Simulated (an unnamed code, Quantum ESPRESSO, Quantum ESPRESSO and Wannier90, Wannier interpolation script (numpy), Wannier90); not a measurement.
**free-standing square V monolayer, spacing 3.216 A: intrinsic Hall effects**

Wanted: a Wannier model of free-standing square V monolayer, spacing 3.216 A with spin–orbit coupling, checked against the run, and its Hall response.

Method: PBE, plane waves, spinors with spin–orbit coupling; Wannier interpolation, in Quantum ESPRESSO and Wannier90.

This is a report of a sequence of runs, with most program output left out.

### 1. The structure

The cell holds 1 atom: 1 V. Its edges and angles: a = 3.216 Å, b = 3.216 Å, c = 14.000 Å, α = 90.0°, β = 90.0°, γ = 90.0°. model lattice. Vacuum lies along c.

 

### 2. Self-consistent run

Without spin–orbit coupling the anomalous Hall conductivity of a collinear magnet vanishes, so the run uses two-component states. It also sets the energy scale for the windows of the Wannier step. With the coupling on, the direction of the moments lowers the symmetry and decides which components may be finite.

Starting order: parallel moments, majority spin along (0.00, 0.00, 1.00).

scf.in reads:

```
&control
  calculation = 'scf', prefix = 'w', outdir = './tmp', pseudo_dir = './pseudo'
/
&system
  ibrav = 0, nat = 1, ntyp = 1
  ecutwfc = 71
  occupations = 'smearing', smearing = 'fd', degauss = 0.003675
  nbnd = 29
  noncolin = .true., lspinorb = .true.
  starting_magnetization(1) = 0.173, angle1(1) = 0.0000, angle2(1) = 0.0000
/
&electrons
  conv_thr = 1e-09, mixing_beta = 0.2, mixing_mode = 'plain', electron_maxstep = 100
/
CELL_PARAMETERS angstrom
 3.21600000 0.00000000 0.00000000
 0.00000000 3.21600000 0.00000000
 0.00000000 0.00000000 14.00000000
ATOMIC_SPECIES
 V 1.0 V.upf
ATOMIC_POSITIONS crystal
 V 0.00000000 0.00000000 0.50000000
K_POINTS automatic
 5 5 1 0 0 0
```

Started as:

```sh
OMP_NUM_THREADS=1 mpirun -n 2 pw.x -nk 2 -in scf.in > scf.out
```

The job ended after 44 s (2 MPI ranks of Arm Neoverse V1, shared host).

Numbers from this step:

| Property | Result |
| --- | --- |
| Fermi energy | -1.822 eV |
| magnetization | 0, 0, 4.09 μB |
| absolute magnetization | 4.09 μB |

Spin moment in the sphere by atom:

| atom | x (μB) | y (μB) | z (μB) | size |
| --- | --- | --- | --- | --- |
| V1 | 0.00 | 0.00 | 3.37 | 3.37 |

The run ends ferromagnetic, in the typed pattern.

### 3. Reference path

A path that lies mostly off the mesh serves as the test of the interpolation.

bands.in reads:

```
&control
  calculation = 'bands', prefix = 'w', outdir = './tmp', pseudo_dir = './pseudo', verbosity = 'low'
/
&system
  ibrav = 0, nat = 1, ntyp = 1
  ecutwfc = 71
  occupations = 'smearing', smearing = 'fd', degauss = 0.003675
  nbnd = 29
  noncolin = .true., lspinorb = .true.
  starting_magnetization(1) = 0.173, angle1(1) = 0.0000, angle2(1) = 0.0000
/
&electrons
  conv_thr = 1e-09, mixing_beta = 0.2, mixing_mode = 'plain', electron_maxstep = 100, diago_full_acc = .true.
/
CELL_PARAMETERS angstrom
 3.21600000 0.00000000 0.00000000
 0.00000000 3.21600000 0.00000000
 0.00000000 0.00000000 14.00000000
ATOMIC_SPECIES
 V 1.0 V.upf
ATOMIC_POSITIONS crystal
 V 0.00000000 0.00000000 0.50000000
K_POINTS crystal_b
4
 0.00000000 0.00000000 0.00000000 10
 0.00000000 0.50000000 0.00000000 10
 0.50000000 0.50000000 0.00000000 10
 0.00000000 0.00000000 0.00000000 10
```

Started as:

```sh
OMP_NUM_THREADS=1 mpirun -n 2 pw.x -nk 2 -in bands.in > bands.out
```

Elapsed: 1.9 min, on 2 MPI ranks.

### 4. Non-self-consistent run

This interface needs every point of a uniform mesh, without symmetry, and many empty states for the outer window.

nscf.in reads:

```
&control
  calculation = 'nscf', prefix = 'w', outdir = './tmp', pseudo_dir = './pseudo', verbosity = 'low'
/
&system
  ibrav = 0, nat = 1, ntyp = 1
  ecutwfc = 71
  occupations = 'smearing', smearing = 'fd', degauss = 0.003675
  nbnd = 89
  noncolin = .true., lspinorb = .true.
  starting_magnetization(1) = 0.173, angle1(1) = 0.0000, angle2(1) = 0.0000
  nosym = .true., noinv = .true.
/
&electrons
  conv_thr = 1e-09, mixing_beta = 0.2, mixing_mode = 'plain', electron_maxstep = 100, diago_full_acc = .true.
/
CELL_PARAMETERS angstrom
 3.21600000 0.00000000 0.00000000
 0.00000000 3.21600000 0.00000000
 0.00000000 0.00000000 14.00000000
ATOMIC_SPECIES
 V 1.0 V.upf
ATOMIC_POSITIONS crystal
 V 0.00000000 0.00000000 0.50000000
K_POINTS crystal
16
 0.0000000000 0.0000000000 0.0000000000 0.06250000
 0.0000000000 0.2500000000 0.0000000000 0.06250000
 0.0000000000 0.5000000000 0.0000000000 0.06250000
 ... (the rest of the uniform mesh)
```

Started as:

```sh
OMP_NUM_THREADS=1 mpirun -n 2 pw.x -nk 2 -in nscf.in > nscf.out
```

Wall time 4.4 min (2 MPI ranks); 8.8 min of CPU time.

### 5. Overlaps, projections and spin matrices

Overlaps between neighbouring points give spreads and the position operator; the spin matrices serve the spin current.

pw2wan.in reads:

```
&inputpp
  outdir = './tmp', prefix = 'w', seedname = 'w'
  write_mmn = .true., write_amn = .true., write_spn = .true., spn_formatted = .true.
/
```

Started as:

```sh
OMP_NUM_THREADS=1 mpirun -n 2 pw2wannier90.x -in pw2wan.in > pw2wannier90.out
```

It took 37 s on 2 MPI ranks; 75 s of CPU time.

### 6. Wannier90

The subspace is chosen for smoothness across the zone with the frozen states kept; with no localisation steps the functions are the projections of the trial orbitals on that subspace.

w.win reads:

```
num_wann = 18
num_bands = 81
exclude_bands = 1-8
dis_win_max = 19.81
dis_froz_max = 1.18
dis_num_iter = 40
dis_conv_tol = 1e-7
dis_mix_ratio = 0.8
num_iter = 0
conv_tol = 1e-6
conv_window = 4
num_print_cycles = 50
guiding_centres = true
spinors = true
spn_formatted = true
write_u_matrices = true
begin projections
f=0.000000,0.000000,0.500000:s;p;d
end projections
begin unit_cell_cart
ang
 3.21600000 0.00000000 0.00000000
 0.00000000 3.21600000 0.00000000
 0.00000000 0.00000000 14.00000000
end unit_cell_cart
begin atoms_frac
V 0.00000000 0.00000000 0.50000000
end atoms_frac
mp_grid = 4 4 1
begin kpoints
 0.0000000000 0.0000000000 0.0000000000
 0.0000000000 0.2500000000 0.0000000000
 0.0000000000 0.5000000000 0.0000000000
 ... (the rest of the uniform mesh)
end kpoints
```

Started as:

```sh
OMP_NUM_THREADS=1 mpirun -n 2 wannier90.x w > wannier90.out
```

This step gave:

```
gauge-invariant spread : 20.50 Å²
diagonal spread        : 7.63e-5 Å²
off-diagonal spread    : 12.75 Å²
total spread           : 33.25 Å²
```

### 7. Check of the interpolation

Before any sum the model is held against the path.

w.win reads:

```
(the same file with)
geninterp = true
```

Started as:

```sh
OMP_NUM_THREADS=1 postw90.x w > geninterp.out
```

Wannier model against the run's bands. Electronic bands along the path, in eV, zero at the Fermi level; # counts the bands kept:

| point | #2 | #3 | #4 | #5 | #6 | #7 | #8 | #9 |
| --- | --- | --- | --- | --- | --- | --- | --- | --- |
| Γ | -2.28 | -1.49 | -0.70 | 0.22 | 0.25 | 0.44 | 0.48 | 1.24 |
| halfway | -1.30 | -1.14 | -0.59 | -0.49 | 0.13 | 0.28 | 1.50 | 1.77 |
| X | -0.96 | -0.28 | -0.15 | 0.08 | 0.32 | 0.55 | 1.43 | 1.64 |
| halfway | -0.78 | -0.66 | -0.20 | -0.15 | 0.95 | 1.69 | 1.73 | 1.92 |
| M | -0.61 | -0.58 | -0.03 | 0.62 | 0.80 | 2.22 | 2.24 | 3.17 |
| halfway | -0.75 | -0.55 | -0.40 | -0.33 | -0.19 | -0.14 | 1.96 | 1.97 |
| Γ | -2.28 | -1.49 | -0.70 | 0.22 | 0.25 | 0.44 | 0.48 | 1.24 |

The same for DFT:

| point | #2 | #3 | #4 | #5 | #6 | #7 | #8 | #9 |
| --- | --- | --- | --- | --- | --- | --- | --- | --- |
| Γ | -2.28 | -1.49 | -0.70 | 0.22 | 0.25 | 0.44 | 0.48 | 1.24 |
| X | -0.96 | -0.28 | -0.15 | 0.08 | 0.32 | 0.55 | 1.43 | 1.64 |
| M | -0.61 | -0.58 | -0.03 | 0.62 | 0.80 | 2.22 | 2.24 | 3.13 |
| Γ | -2.28 | -1.49 | -0.70 | 0.22 | 0.25 | 0.44 | 0.48 | 1.24 |

This step gave:

```
miss along the path near the Fermi energy, r.m.s.  : 0.0493 eV
miss along the path near the Fermi energy, largest : 0.4412 eV
```

### 8. Hall conductivity by postw90

postw90 sums the same curvature point by point at zero temperature, here on a coarse mesh as a check of size and sign.

w.win reads:

```
(the same file with)
berry = true
berry_task = ahc
berry_kmesh = 48 48 1
berry_curv_adpt_kmesh = 5
berry_curv_adpt_kmesh_thresh = 50
fermi_energy_min = -2.8221
fermi_energy_max = -0.8221
fermi_energy_step = 0.1
```

Started as:

```sh
OMP_NUM_THREADS=1 mpirun -n 2 postw90.x w > ahc.out
```

T = 0 K, mesh [48, 48, 1]. Table of anomalous Hall conductivity, xy by shift of the Fermi energy, zero at the Fermi energy typed for the model:

| shift of the Fermi energy (eV) | anomalous Hall conductivity, xy (e²/h) |
| --- | --- |
| -1.000 | 1.98 |
| -0.900 | 0.215 |
| -0.800 | 0.088 |
| -0.700 | 0.055 |
| -0.600 | 0.807 |
| -0.500 | 0.222 |
| -0.400 | 0.121 |
| -0.300 | 0.162 |
| -0.200 | -0.148 |
| -0.100 | -0.429 |
| 0.000 | -0.231 |
| 0.100 | -0.202 |
| 0.200 | -0.661 |
| 0.300 | -0.068 |
| 0.400 | -0.062 |
| 0.500 | -0.059 |
| 0.600 | -0.07 |
| 0.700 | -0.067 |
| 0.800 | -0.07 |
| 0.900 | -0.072 |
| 1.000 | -0.098 |

The scan is centred on the Fermi energy typed for the model. At zero temperature and on this coarse mesh it is a rough check.

### 9. Sums over the zone

The Berry curvature peaks sharply where spin–orbit coupling splits states near the Fermi energy, so the sum is repeated on finer meshes, and a temperature smooths the occupation step.

A script takes Wannier90's subspace and gauge as they are, with no iterations of its own, and reads the exact spin matrices. Pairs of states closer than 0.02 eV are damped in the spin and orbital sums (the key broadening serves the optics alone). Meshes are rounded to multiples of the Wannier mesh, and the results are averaged over the point group, which imposes its zeros and equalities. The cell holds 14.0 Å along the normal, vacuum included. Logs give S/cm of that cell; tables and results give the sheet's conductance, and components with a current or field along the normal have no meaning. The axis is that of the majority spin, which the programs print as a positive magnetization.

berry.in reads:

```
seed = w
model = wannier90
reduce_mesh = true
fermi_energy = -1.82211
temperature = 300
threads = 2
electrons = 5
moments = 0.000 0.000 3.370
meshes = 52 52 1  108 108 1  164 164 1
outer_window = -5.87 19.81
frozen_window = -5.87 1.18
broadening = 0.2
plane = -0.5 -0.5 -0.0  1 0 0  0 1 0
plane_points = 61
node_window = 0.2
node_mesh = 14
```

Started as:

```sh
python berry.py berry.in
```

Run time: 5.3 s. Hardware: 2 threads; peak memory 0.11 GiB.

The model misses the run's bands near the Fermi energy by more than 50 meV r.m.s. or 400 meV, so its sums are not taken as properties.

This step gave:

* least singular value of the projections: 0.2414
* miss along the path near the Fermi energy, r.m.s.: 0.0493 eV
* miss along the path near the Fermi energy, largest: 0.4412 eV

### 10. Results

```yaml
hall_conductivities: none obtained
```

No Hall value is taken from this chain: the model missed its limits, as told above.

[Logs and program files are shortened in this print: banners, set-up blocks, solver, clock and traceback lines can be left out without a mark of their own.]

[Logs are printed without paths, hosts, clocks, repeated set-up lines and the standing remarks that a program may print on its own settings, such as how far it seeks lower states.]

[Hosts, paths, dates, database ids (printed as entryN), source tags and the programs' standing remarks are cut or masked in the printed files.]

[Where a cell is said to come from a database of computed structures, the database is the Materials Project.]

[Lattice constants of own cells that a recipe calls measured were typed without a cited source.]

[This study's Quantum ESPRESSO runs used version 7.5.]
